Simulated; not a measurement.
Records of electronic-structure calculations.

```
5-layer 1T-SnSSe (AA) in a perpendicular field
1.0
     3.75252    0.00000    0.00000
    -1.87626    3.24978    0.00000
     0.00000    0.00000   44.73034
Se Sn S
5 5 5
Direct
  0.66667 0.33333 0.20121
  0.66667 0.33333 0.33343
  0.66667 0.33333 0.46568
  0.66667 0.33333 0.59790
  0.66667 0.33333 0.73001
  0.00000 0.00000 0.23736
  0.00000 0.00000 0.36950
  0.00000 0.00000 0.50175
  0.00000 0.00000 0.63397
  0.00000 0.00000 0.76614
  0.33333 0.66667 0.27002
  0.33333 0.66667 0.40215
  0.33333 0.66667 0.53440
  0.33333 0.66667 0.66662
  0.33333 0.66667 0.79879
# method: plane-wave DFT, PBE-D3(BJ), built-in PAW (and 1 further level or step)
# program: unnamed code
# settings of one run: cutoff 420 eV, 12×12×1 k-mesh, Fermi-Dirac occupations, smearing width 0.02585 eV, 5 layers, stack 5-layer 1T-SnSSe (AA), PAW set soft 2
# cost: 6 runs, 6.4 min in all on 8 threads of AMD EPYC 9B45 (Zen 5), shared host (the runs of this entry)
# notes: The program’s warnings: xc potential rough in thin density. Semilocal functionals give gaps that are too small, and excitons are not included. Spin-orbit coupling is left out, which matters for the bands of elements this heavy.
# gap without field: 0.266 eV
# ionisation energy, upper face: 6.38 eV
# electron affinity, upper face: 6.11 eV
# step between the vacuum levels: 1.08 eV
# equivalent conductor thickness, atoms held: 26.8 Å
```

[Logs are printed without paths, hosts, clocks, repeated set-up lines and the standing remarks that a program may print on its own settings, such as how far it seeks lower states.]

[Hosts, paths, dates, database ids (printed as entryN), source tags and the programs' standing remarks are cut or masked in the printed files.]

[Maps of the electrostatic potential energy from the program leave out the sawtooth potential of an applied field or a dipole correction, so their vacuum need not be flat; planar profiles and work functions include it.]
